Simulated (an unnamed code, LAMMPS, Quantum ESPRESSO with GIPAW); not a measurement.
# From local structure to NMR parameters in Si6Al6O21

The model is an aluminosilicate glass of 33 atoms, Si6Al6O21, relaxed by DFT.

```xyz
33
Lattice="7.8515 0.1263 -0.4638 0.1263 7.5105 0.0900 -0.4638 0.0900 7.6053" Properties=species:S:1:pos:R:3 pbc="T T T"
Si    7.6306    4.0438    0.9468
Si    5.3115    3.6891    2.9798
Si    4.0250    6.1839    3.9009
Si    7.0637    7.1727    1.4745
Si    2.2070    5.3878    6.2115
Si    4.8341    1.2247    4.9246
Al    2.5525    2.2727    2.2152
Al    2.1692    2.2382    5.5853
Al    0.0032    7.4568    5.1376
Al    7.3187    1.7257    6.7611
Al    3.8846    0.1348    0.1735
Al    2.7525    4.9190    1.5760
O     2.8022    1.2066    0.9239
O     6.8644    3.3679    7.1616
O     5.5026    7.2755    1.0157
O     2.7953    6.0085    2.8907
O     3.0765    5.9426    0.1347
O     4.4388    0.1993    3.7521
O     3.9490    3.5703    2.0082
O     0.7065    1.3185    5.9511
O     5.1729    2.6708    4.2499
O     5.2968    5.2080    3.5525
O     6.6862    3.4190    2.1565
O     3.6802    1.2409    6.1461
O     7.5431    5.6531    0.9712
O     1.4347    3.6806    1.7031
O     2.3460    2.1123    3.8910
O     2.1600    3.7909    6.3789
O     0.8466    6.0469    5.6922
O     7.3343    7.4266    3.0542
O     3.5563    5.8793    5.4272
O     6.2444    0.7046    5.6067
O     7.8648    0.7159    0.5893
```

Atoms are numbered through the whole cell, in this order.

| atom | surroundings | further | mean bond (Å) | bridge angle (°) |
| --- | --- | --- | --- | --- |
| Al7 | Al[4] | next 3 Al, 2 Si (an anion bridges three) (a shared edge) | 1.794 | 158 |
| Al8 | Al[4] | next 4 Al, 2 Si (an anion bridges three) | 1.778 | 159 |
| Al9 | Al[4] | next 2 Al, 3 Si (an anion bridges three) (a shared edge) | 1.798 | 160 |
| Al10 | Al[4] | next 2 Al, 3 Si (an anion bridges three) (a shared edge) | 1.783 | 132 |
| Al11 | Al[4] | next 3 Al, 3 Si (an anion bridges three) | 1.824 | 156 |
| Al12 | Al[4] | next 2 Al, 4 Si (an anion bridges three) (a shared edge) | 1.793 | 125 |

Estimate the calculated NMR parameters of the sites listed (PBE; shieldings by GIPAW, field gradients by a separate PAW run).

Reference lines, from the same functional and files: 27Al: δ = (560.1 − σ) / 0.902, zero at aqueous Al3+, fitted to 7 measured sites in Al2O3, Al2PO4(OH)3, Al2SiO5, AlOOH, AlPO4 and Na2Al2B2O7, with a scatter of 4.0 ppm (standard error over the points kept). Those crystals were relaxed in atoms and cell by the unnamed code on the PAW set used for this model (soft_1). The σ that goes into the line is σ_iso plus the shape term of a spherical sample, 7.5 ppm here.

σ_iso holds no macroscopic shape term. C_Q is for 27Al.

| atom | σ_iso (ppm) | span (ppm) | δ_iso (ppm) | C_Q (MHz) | η_Q |
| --- | --- | --- | --- | --- | --- |
| Al7 | 495.9 | 170.9 | 62.8 | -23.0 | 0.49 |
| Al8 | 498.1 | 64.8 | 60.4 | 9.79 | 0.74 |
| Al9 | 506.7 | 93.3 | 50.9 | 16.23 | 0.55 |
| Al10 | 490.4 | 79.2 | 68.9 | 15.16 | 0.18 |
| Al11 | 507.5 | 108.8 | 50.0 | -16.85 | 0.22 |
| Al12 | 494.0 | 59.9 | 65.0 | 11.09 | 0.29 |

The shares of structural units belong to this one small cell, cooled at 100 K/ps, and are not those of a real glass; strain and the lack of motion tend to raise C_Q of tetrahedral and modifier sites. In tests on four oxide crystals this set-up gave field gradients 4 to 9 % above those of a second PAW code at oxygen, and 6 % below at Al in corundum. The k mesh (2×2×2, shifted) is coarse and was not converged for this cell. The reference line of 27Al has a scatter of 4.0 ppm.

Wall times in the study that this comes from, which may hold more runs than are used here (PBE, Al2Si2O7, 33 atoms, k-mesh 2×2×2), on shared hosts:

| program | run | cutoff | hardware | wall time |
| --- | --- | --- | --- | --- |
| unnamed code | SCF and fields at the nuclei | 420 eV | 8 threads of Arm Neoverse V1 | 9 s |

Each time is that of one step. Some steps read the files of earlier runs, which need not all be listed here.

[Logs are printed without paths, hosts, clocks, repeated set-up lines and the standing remarks that a program may print on its own settings, such as how far it seeks lower states.]

[Hosts, paths, dates, database ids (printed as entryN), source tags and the programs' standing remarks are cut or masked in the printed files.]

[Where a shifted k mesh is named, it is that of the shielding runs; field gradients and relaxations by the unnamed code can have run on the unshifted mesh.]

[This study's Quantum ESPRESSO runs used a patched development version (8.0dev).]
